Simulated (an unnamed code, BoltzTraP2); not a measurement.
# MgSnS2 (invented, alpha-NaFeO2 type): band edges, effective masses and transport

Aim: where do the bands of MgSnS2 (invented, alpha-NaFeO2 type) have their extrema, how heavy are electrons and holes, and what Seebeck coefficient follows?

Calculated with the unnamed code; DFT PBEsol, scalar-relativistic, plane waves, PAW.

Report form: the programs' logs are mostly left out.

## (1) Set-up

It takes space group R-3m (No. 166, trigonal). The conventional cell has a = 3.783 Å, b = 3.783 Å, c = 18.533 Å, α = 90.00°, β = 90.00°, γ = 120.00°. Nearest to Mg lie 6 S at 2.67 to 2.68 Å. Nearest to Sn lie 6 S at 2.67 to 2.68 Å. S has 3 Mg at 2.67 to 2.68 Å and 3 Sn at 2.67 to 2.68 Å nearest. Farther neighbours and most contacts between anions are not listed.

## (2) A first look on a coarse mesh

A cheap first run: it tells metal from semiconductor and sets the mesh and the occupations of what follows.

input.yaml reads:

```yaml
crystal:
  lattice:
    - [1.891511, 1.092064, 6.177648]
    - [-1.891511, 1.092064, 6.177648]
    - [0.0, -2.184128, 6.177648]
  atoms:
    - { symbol: Mg, position: [1.0, 0.0, 0.0] }
    - { symbol: Sn, position: [0.5, 0.5, 0.5] }
    - { symbol: S, position: [0.25, 0.25, 0.25] }
    - { symbol: S, position: [0.75, 0.75, 0.75] }
kpoints:
  mp_grid: { grid: [6, 6, 6] }
hamiltonian:
  xc: pbesol
scf:
  occupations: { method: gaussian, width: 0.1 }
output:
  forces: true
  stress: true
  eigenvalues: true
```

Command:

```bash
> dft run input.yaml --threads 2 --pin off --max-ram 5120MiB --backend cpu --events-out ev --progress --plain --runs-dir out
```

The job ended after 1.1 s (2 threads of Intel Xeon Platinum 8488C (Sapphire Rapids), shared host; peak memory 0.43 GiB; 2.1 s of CPU time).

This step gave:

* free energy: -9634.6970 eV
* pressure: 8.845 GPa
* energy per atom: -2408.6743 eV
* volume per atom: 19.14 Å³
* VBM k: -0.5, -0.5, -0.5
* CBM k: 0, 0, 0
* gap on the ground-state mesh: 0.5859 eV
* direct gap on the ground-state mesh: 0.7157 eV

Force by atom:

```tsv
atom	x (eV/Å)	y (eV/Å)	z (eV/Å)	size
Mg1	0.00	0.00	0.00	0.00
Sn2	0.00	0.00	0.00	0.00
S3	0.00	0.00	1.77	1.77
S4	0.00	0.00	-1.77	1.77
```

The cell starts compressed (8.8 GPa), and the mesh shows a gap of 0.59 eV.

## (3) Rough relaxation

The start is far from rest, so a rough relaxation on the coarse mesh comes first.

input.yaml: that of step 2 with these lines changed.

```diff
@@ -20 +20,6 @@
   eigenvalues: true
+relax:
+  adjacent_minimum: "off"
+  f_tol: 0.05
+  max_steps: 80
+  cell: { stress_tol: 0.5 }
```

It took 4.8 s on 2 threads; peak memory 0.46 GiB.

The steps of the relaxation:

```tsv
step	energy less that of the first step (eV)	largest force component (eV/Å)	pressure (GPa)	volume (Å³)
1	0.0000	1.7701	8.85	76.57
2	-0.4908	0.0443	-0.07	83.52
3	-0.4964	0.0178	-0.13	83.57
4*	-0.4974	0.0182	-0.13	83.57
```

Relaxation steps marked * repeat the geometry before them on a plane-wave basis chosen anew for their cell, so energy and pressure can jump there.

Forces are held to the 12 operations that the run works with; a distortion that breaks them can't arise in this run.

```tsv
conventional cell, symmetrised	before	after	change
a (Å)	3.783	3.878	+2.5 %
b (Å)	3.783	3.878	+2.5 %
c (Å)	18.533	19.255	+3.9 %
volume (Å³/atom)	19.14	20.89	+9.2 %
```

The atoms that moved most (Å, as changes of fractional coordinates times the final cell):

```tsv
atom	dx	dy	dz	length
S3	0.000	0.000	0.200	0.200
S4	0.000	0.000	-0.200	0.200
```

The relaxed structure:

```xyz
4
Lattice="1.9388 1.1193 6.4184 -1.9388 1.1193 6.4184 0.0000 -2.2387 6.4184" Properties=species:S:1:pos:R:3 pbc="T T T"
Mg    1.9388    1.1193    6.4184
Sn    0.0000    0.0000    9.6276
S     0.0000    0.0000    5.0136
S     0.0000    0.0000   14.2416
```

This step gave:

```yaml
free_energy: -9635.1944 eV
pressure: -0.1323 GPa
energy_per_atom: -2408.7986 eV
volume_per_atom: 20.89 Å³
cbm_k: 0, -0.5, -0.5
gap_on_the_ground_state_mesh: 0.4047 eV
direct_gap_on_the_ground_state_mesh: 0.7667 eV
```

The relaxation ends with a largest force component of 0.018 eV/Å and a pressure of -0.13 GPa.

## (4) Relaxing the structure

Band edges move by tens of meV for each per cent of volume, so cell and ions are relaxed before anything is read from the bands.

input.yaml reads:

```yaml
crystal:
  lattice:
    - [1.9387570607, 1.1193419109, 6.4184251873]
    - [-1.9387570607, 1.1193419109, 6.4184251873]
    - [0.0, -2.2386838217, 6.4184251873]
  atoms:
    - { symbol: Mg, position: [1.0, 0.0, 0.0] }
    - { symbol: Sn, position: [0.5, 0.5, 0.5] }
    - { symbol: S, position: [0.2603775716, 0.2603775716, 0.2603775716] }
    - { symbol: S, position: [0.7396224284, 0.7396224284, 0.7396224284] }
kpoints:
  mp_grid: { grid: [12, 12, 12] }
hamiltonian:
  xc: pbesol
scf:
  occupations: { method: gaussian, width: 0.02 }
output:
  forces: true
  stress: true
  eigenvalues: true
  write_density: true
  write_potential: true
  elf: true
  volumetric_format: npy
relax:
  adjacent_minimum: "off"
  f_tol: 0.005
  max_steps: 80
  cell: { stress_tol: 0.05 }
```

The job ended after 25 s (2 threads; peak memory 0.66 GiB).

The steps of the relaxation:

```tsv
step	energy less that of the first step (eV)	largest force component (eV/Å)	pressure (GPa)	volume (Å³)
1	0.0000	0.0260	-0.14	83.57
2	-0.0002	0.0341	0.12	83.27
3	-0.0004	0.0011	0.00	83.41
4*	-0.0003	0.0011	0.00	83.41
```

Relaxation steps marked * repeat the geometry before them on a plane-wave basis chosen anew for their cell, so energy and pressure can jump there.

The run keeps the 12 symmetry operations that it works with, so distortions that break them were not tested.

```tsv
conventional cell, symmetrised	before	after	change
a (Å)	3.878	3.869	-0.2 %
b (Å)	3.878	3.869	-0.2 %
c (Å)	19.255	19.297	+0.2 %
volume (Å³/atom)	20.89	20.85	-0.2 %
```

Final coordinates:

```cif
data_structure
_symmetry_space_group_name_H-M 'P 1'
_symmetry_Int_Tables_number 1
_cell_length_a 6.8093
_cell_length_b 6.8093
_cell_length_c 6.8093
_cell_angle_alpha 33.013
_cell_angle_beta 33.013
_cell_angle_gamma 33.013
_cell_volume 83.41
loop_
_atom_site_label
_atom_site_type_symbol
_atom_site_fract_x
_atom_site_fract_y
_atom_site_fract_z
_atom_site_occupancy
Mg1 Mg 0.00000 0.00000 0.00000 1
Sn2 Sn 0.50000 0.50000 0.50000 1
S3 S 0.26021 0.26021 0.26021 1
S4 S 0.73979 0.73979 0.73979 1
```

Numbers from this step:

- free energy: -9635.1976 eV
- pressure: -0.001151 GPa
- energy per atom: -2408.7994 eV
- volume per atom: 20.85 Å³
- gap on the ground-state mesh: 0.3922 eV
- direct gap on the ground-state mesh: 0.7869 eV

ELF in the ac plane of the conventional cell at fractional y = 0.000, with atoms of Mg and Sn and S within 0.2 Å of it. It is the smooth field of the valence electrons, not physical close to the nuclei.

Ten even steps from '0' (0.04) to '9' (0.84), each cell a mean:
```
32113444432022
00146788875310
00023455442100
00012333322100
65432233222356
68986311247987
36998410269985
77753100024677
00013455542100
00126899874200
22223466543222
01233211123320
11333211123321
22224577653222
00025899874100
11112333321111
88875200136788
25998510269984
88975211236898
44322333322234
00012233321000
00124566543100
00136788875210
33201233321123
```
Columns run along a (3.9 Å), rows up along c (19.3 Å), edges of the conventional cell, whose origin can differ from the input's. Atoms in or near the plane, at fractional coordinates: Mg at (0.00, 0.00), Sn at (0.00, 0.50), S at (0.00, 0.26), S at (0.00, 0.74).

Valence density in the ac plane of the conventional cell at fractional y = 0.000, with atoms of Mg and Sn and S within 0.2 Å of it. It is the smooth field of the valence electrons, not physical close to the nuclei.

Ten steps, logarithmic in the rise over the least value, from '0' (0 e/Å³) to '9' (15 e/Å³), each cell a mean:
```
87311111110158
00011122211000
00001122110000
00001122110000
21111111111111
44331100012344
34432100012343
22211000001122
00000111110000
00001222211000
32211111111122
98631100012468
87531100012467
11111112111111
00001122211000
00000111100000
33221000011233
34432100012443
44321100012334
11111111111111
00001112110000
00001122211000
00011122211000
98410011100269
```
Columns run along a (3.9 Å), rows up along c (19.3 Å), edges of the conventional cell, whose origin can differ from the input's. Atoms in or near the plane, at fractional coordinates: Mg at (0.00, 0.00), Sn at (0.00, 0.50), S at (0.00, 0.26), S at (0.00, 0.74).

Electrostatic potential energy in the ac plane of the conventional cell at fractional y = 0.000, with atoms of Mg and Sn and S within 0.2 Å of it. With pseudopotentials it is smooth inside the atoms' cores, unlike the true potential.

Values in eV, 24 rows by 14 columns, each cell a mean:
```
-22 -19  -8   3   7  10  10  11  10   9   6  -1 -13 -21
  7   7   9  10  10   9   8   8   9   9  10   9   8   7
 11  11  11  11  10   9   8   8   8   9  10  11  11  11
 11  11  10   9   7   5   3   2   4   6   8  10  11  11
  9   9   9   9   8   6   4   4   5   7   8   9   9   9
-21 -20 -10   3   9  10  10  10  10  10   7  -2 -15 -21
-24 -26 -18   0   8  10  10  10  10  10   6  -7 -23 -25
  3   5   8   9   9   8   7   6   7   8   9   9   7   4
 12  12  11  10   9   8   7   6   7   8  10  11  11  12
 11  11  11  11  10   9   8   7   8   9  10  11  11  11
 -1   0   3   7   9  10  10  10  10  10   8   5   2  -1
  9   6  -4  -7   3   8  10  10   9   7  -1  -9   1   8
  4   1  -6  -5   4   9  10  10  10   7   1  -7  -3   3
  3   4   7   9  10  10   9   9   9  10   9   8   6   4
 11  11  11  11  10   9   8   7   8   9  10  11  11  11
 11  11  11  10   9   8   6   6   7   8  10  11  11  11
 -5  -2   4   8   9   8   7   7   8   9   9   7   2  -4
-23 -27 -22  -1   8  10  10  10  10  10   6 -10 -26 -26
-16 -13  -4   6   9   9   9   9   9   9   8   2  -8 -15
 10  10  10   9   7   5   3   2   4   6   8   9  10  10
 11  11  10   9   8   6   4   4   5   7   9  10  11  11
 11  11  11  11  10   9   8   8   8  10  10  11  11  11
  3   5   7   9   9   9   9   8   9   9   9   8   6   4
-27 -25 -13   1   7   9  11  11  10   9   5  -4 -19 -26
```
Columns run along a (3.9 Å; values clipped at the 3rd and 97th percentile), rows up along c (19.3 Å), edges of the conventional cell, whose origin can differ from the input's. Atoms in or near the plane, at fractional coordinates: Mg at (0.00, 0.00), Sn at (0.00, 0.50), S at (0.00, 0.26), S at (0.00, 0.74).

## (5) Tight relaxation

The runs that follow take small differences, which need a base closer to rest than an ordinary relaxation gives.

input.yaml, the sections that differ from step 4:

```yaml
crystal:
  lattice:
    - [1.9347157967, 1.117008686, 6.4324179715]
    - [-1.9347157967, 1.117008686, 6.4324179715]
    - [0.0, -2.234017372, 6.4324179715]
  atoms:
    - { symbol: Mg, position: [1.0, 0.0, 0.0] }
    - { symbol: Sn, position: [0.5, 0.5, 0.5] }
    - { symbol: S, position: [0.2602117489, 0.2602117489, 0.2602117489] }
    - { symbol: S, position: [0.7397882511, 0.7397882511, 0.7397882511] }
scf:
  occupations: { method: fixed }
relax:
  adjacent_minimum: "off"
  f_tol: 0.001
  max_steps: 60
  cell: { stress_tol: 0.01 }
# kpoints, hamiltonian, output: as in step 4
```

The job ended after 19 s (2 threads; peak memory 0.65 GiB).

Little changed from the start: no atom moved by 0.005 Å and no cell edge by 0.1 %.

Numbers from this step:

* pressure: -0.003243 GPa
* gap on the ground-state mesh: 0.3907 eV
* direct gap on the ground-state mesh: 0.7879 eV

Valence density in the ac plane of the conventional cell at fractional y = 0.000, with atoms of Mg and Sn and S within 0.2 Å of it. It is the smooth field of the valence electrons, not physical close to the nuclei.

Ten steps, logarithmic in the rise over the least value, from '_' (0 e/Å³) to '@' (15 e/Å³), each cell a mean:
```
%%##--..............__..++%%
______......::::::....______
________....::::....________
________....::::....________
::..........................
====----....______..::--====
--====--::..______..::--==--
::::::....__________....::::
__________..........________
________..::::::::....______
--::::..................::::
@@%%**--....______..::==**%%
%%##++--....______..::==**##
..............::............
________....::::::....______
__________........__________
----::::..________....::----
--====--::..______..::====--
====--::....______..::----==
............................
________......::....________
________....::::::....______
______......::::::....______
@@%%==..____......____::**@@
```
Columns run along a (3.9 Å), rows up along c (19.3 Å), edges of the conventional cell, whose origin can differ from the input's. Atoms in or near the plane, at fractional coordinates: Mg at (0.00, 0.00), Sn at (0.00, 0.50), S at (0.00, 0.26), S at (0.00, 0.74).

ELF in the ac plane of the conventional cell at fractional y = 0.000, with atoms of Mg and Sn and S within 0.2 Å of it. It is the smooth field of the valence electrons, not physical close to the nuclei.

Ten even steps from '0' (0.04) to '9' (0.84), each cell a mean:
```
32113444432022
00146788875310
00023455442100
00012333322100
65432233222356
68986311247987
36998410269985
77753100024677
00013455542100
00126899874200
22223466543222
01233211123320
11333211123321
22224577653222
00025899874100
11112333321111
88875200136788
25998510269984
88975211236898
44322333322234
00012233321000
00124566543100
00136788875210
33201233321123
```
Columns run along a (3.9 Å), rows up along c (19.3 Å), edges of the conventional cell, whose origin can differ from the input's. Atoms in or near the plane, at fractional coordinates: Mg at (0.00, 0.00), Sn at (0.00, 0.50), S at (0.00, 0.26), S at (0.00, 0.74).

Electrostatic potential energy in the ac plane of the conventional cell at fractional y = 0.000, with atoms of Mg and Sn and S within 0.2 Å of it. With pseudopotentials it is smooth inside the atoms' cores, unlike the true potential.

Values in eV, 24 rows by 14 columns, each cell a mean:
```
-22 -19  -8   3   7  10  10  11  10   9   6  -1 -13 -21
  7   7   9  10  10   9   8   8   9   9  10   9   8   7
 11  11  11  11  10   9   8   8   8   9  10  11  11  11
 11  11  10   9   7   5   3   2   4   6   8  10  11  11
  9   9   9   9   8   6   4   4   5   7   8   9   9   9
-21 -20 -10   3   9  10  10  10  10  10   7  -2 -15 -21
-24 -26 -18   0   8  10  10  10  10  10   6  -7 -23 -25
  3   5   8   9   9   8   7   6   7   8   9   9   7   4
 12  12  11  10   9   8   7   6   7   8  10  11  11  12
 11  11  11  11  10   9   8   7   8   9  10  11  11  11
 -1   0   3   7   9  10  10  10  10  10   8   5   2  -1
  9   6  -4  -7   3   8  10  10   9   7  -1  -9   1   8
  4   1  -6  -5   4   9  10  10  10   7   1  -7  -3   3
  3   4   7   9  10  10   9   9   9  10   9   8   6   4
 11  11  11  11  10   9   8   7   8   9  10  11  11  11
 11  11  11  10   9   8   6   6   7   8  10  11  11  11
 -5  -2   4   8   9   8   7   7   8   9   9   7   2  -4
-23 -27 -22  -1   8  10  10  10  10  10   6 -10 -26 -26
-16 -13  -4   6   9   9   9   9   9   9   8   2  -8 -15
 10  10  10   9   7   5   3   2   4   6   8   9  10  10
 11  11  10   9   8   6   4   4   5   7   9  10  11  11
 11  11  11  11  10   9   8   8   8  10  10  11  11  11
  3   5   7   9   9   9   9   8   9   9   9   8   6   4
-27 -25 -13   1   7   9  11  11  10   9   5  -4 -19 -26
```
Columns run along a (3.9 Å; values clipped at the 3rd and 97th percentile), rows up along c (19.3 Å), edges of the conventional cell, whose origin can differ from the input's. Atoms in or near the plane, at fractional coordinates: Mg at (0.00, 0.00), Sn at (0.00, 0.50), S at (0.00, 0.26), S at (0.00, 0.74).

## (6) Band mesh and path

A mesh of 18×18×18 points at fixed density shows where the extrema lie and feeds the interpolation.

input.yaml reads:

```yaml
crystal:
  lattice:
    - [1.9345851029, 1.11693323, 6.4333790378]
    - [-1.9345851029, 1.11693323, 6.4333790378]
    - [0.0, -2.2338664599, 6.4333790378]
  atoms:
    - { symbol: Mg, position: [1.0, 0.0, 0.0] }
    - { symbol: Sn, position: [0.5, 0.5, 0.5] }
    - { symbol: S, position: [0.2602223733, 0.2602223733, 0.2602223733] }
    - { symbol: S, position: [0.7397776267, 0.7397776267, 0.7397776267] }
kpoints:
  mp_grid: { grid: [12, 12, 12] }
  band_path:
    path:
      - [[0.0, 0.0, 0.0], [0.5, 0.5, 0.5], [0.81323848, 0.18676152, 0.5]]
      - [[0.5, -0.18676152, 0.18676152], [0.5, 0.0, 0.0], [0.0, 0.0, 0.0], [0.34338076, -0.34338076, 0.0]]
      - [[0.65661924, 0.0, 0.34338076], [0.5, 0.0, 0.5], [0.0, 0.0, 0.0]]
    npoints: 8
hamiltonian:
  xc: pbesol
scf:
  occupations: { method: gaussian, width: 0.01 }
  n_extra_bands: 10
output:
  eigenvalues: true
  boltztrap: { nscf_kmesh: [18, 18, 18] }
checkpoint:
  read: start.run
  write: ck
  compress: false
  write_wavefunctions: false
  write_every: 100000
```

Wall time 21 s (2 threads); peak memory 0.87 GiB.

This step gave:

```yaml
free_energy: -9635.1977 eV
```

Electronic bands along the path, in eV, zero at the Fermi level of the run; v1 is the highest filled band, c1 the lowest empty one:

```tsv
point	v4	v3	v2	v1	c1	c2	c3	c4
Γ	-2.80	-2.56	-2.56	-2.53	0.94	2.28	2.28	4.07
halfway	-2.87	-2.49	-2.49	-1.15	0.86	2.43	2.43	3.62
T	-2.92	-2.44	-2.44	-0.20	0.59	2.63	2.63	3.14
halfway	-3.95	-3.46	-3.13	-1.65	1.41	2.14	2.46	3.70
H2	-5.23	-3.79	-3.74	-2.00	0.54	1.88	3.09	4.43
jump to H0	-5.23	-3.79	-3.74	-2.00	0.54	1.88	3.09	4.43
halfway	-4.88	-4.24	-3.92	-1.29	1.52	1.80	2.09	4.42
L	-4.66	-3.60	-3.52	-1.82	0.48	2.10	2.88	3.45
halfway	-3.27	-3.06	-3.04	-1.26	1.24	1.95	2.80	3.85
Γ	-2.80	-2.56	-2.56	-2.53	0.94	2.28	2.28	4.07
halfway	-4.17	-3.67	-2.52	-0.99	1.16	2.28	2.54	3.94
S0	-4.89	-4.15	-3.55	-1.94	0.86	1.57	3.11	4.42
jump to S2	-4.89	-4.15	-3.55	-1.94	0.86	1.57	3.11	4.42
halfway	-4.22	-3.52	-3.15	-2.75	0.80	1.26	2.68	3.09
F	-4.14	-3.67	-2.79	-2.74	0.20	1.96	2.12	2.20
halfway	-3.58	-2.75	-2.66	-1.43	0.55	2.48	2.61	3.81
Γ	-2.80	-2.56	-2.56	-2.53	0.94	2.28	2.28	4.07
```

On this path the gap is indirect, 0.39 eV, with the valence top at T and the conduction bottom at F. The least direct gap is 0.79 eV.

## (7) Search between mesh points

An extremum need not lie on a mesh point. Small steps around each candidate give slope and curvature, and a Newton step moves towards the true extremum.

input.yaml, the sections that differ from step 6:

```yaml
kpoints:
  mp_grid: { grid: [12, 12, 12] }
output:
  eigenvalues: true
  eigenstates:
    kpoints:
      - [0.222222222, -0.5, -0.222222222]
      - [0.238499639, -0.516277417, -0.222222222]
      - [0.231619993, -0.490602229, -0.241017764]
      - [0.276352067, -0.445870156, -0.168092378]
      - [0.240377321, -0.504864644, -0.235512677]
      - [0.227086866, -0.518155099, -0.208931767]
      - [0.272007674, -0.473234292, -0.183946642]
      - [0.195456514, -0.549785452, -0.260497802]
      - [0.26714303, -0.455079192, -0.197237097]
      - [0.19059187, -0.531630353, -0.273788257]
      - [0.205944806, -0.483722583, -0.222222222]
      - [0.212824451, -0.509397771, -0.203426681]
      - [0.168092378, -0.554129844, -0.276352067]
      - [0.204067123, -0.495135356, -0.208931767]
      - [0.217357578, -0.481844901, -0.235512677]
      - [0.17243677, -0.526765708, -0.260497802]
      - [0.248987931, -0.450214548, -0.183946642]
      - [0.177301415, -0.544920808, -0.247207347]
      - [0.253852575, -0.468369647, -0.170656187]
# crystal, hamiltonian, scf, checkpoint: as in step 6
```

It took 7.6 s on 2 threads; peak memory 0.62 GiB.

## (8) Locating the extrema

input.yaml, the sections that differ from step 7:

```yaml
output:
  eigenvalues: true
  eigenstates:
    kpoints:
      - [0.228472246, -0.5, -0.228472246]
      - [0.233898052, -0.505425806, -0.228472246]
      - [0.231604837, -0.49686741, -0.234737427]
      - [0.246515528, -0.481956719, -0.210428965]
      - [0.234523946, -0.501621548, -0.232902398]
      - [0.230093794, -0.5060517, -0.224042095]
      - [0.245067397, -0.491078097, -0.21571372]
      - [0.219550344, -0.516595151, -0.241230773]
      - [0.243445849, -0.485026397, -0.220143871]
      - [0.217928796, -0.510543451, -0.245660925]
      - [0.223046441, -0.494574194, -0.228472246]
      - [0.225339656, -0.50313259, -0.222207066]
      - [0.210428965, -0.518043281, -0.246515528]
      - [0.222420547, -0.498378452, -0.224042095]
      - [0.226850698, -0.4939483, -0.232902398]
      - [0.211877096, -0.508921903, -0.241230773]
      - [0.237394149, -0.483404849, -0.21571372]
      - [0.213498644, -0.514973603, -0.236800621]
      - [0.239015697, -0.489456549, -0.211283568]
# crystal, kpoints, hamiltonian, scf, checkpoint: as in step 7
```

The job ended after 7.3 s (2 threads; peak memory 0.64 GiB; 14 s of CPU time).

[end of part 1 of 2]

[Launcher and loader lines and one remark on files are left out of these logs.]

[Logs are printed without paths, hosts, clocks, repeated set-up lines and the standing remarks that a program may print on its own settings, such as how far it seeks lower states.]

[Hosts, paths, dates, database ids (printed as entryN), source tags and the programs' standing remarks are cut or masked in the printed files.]
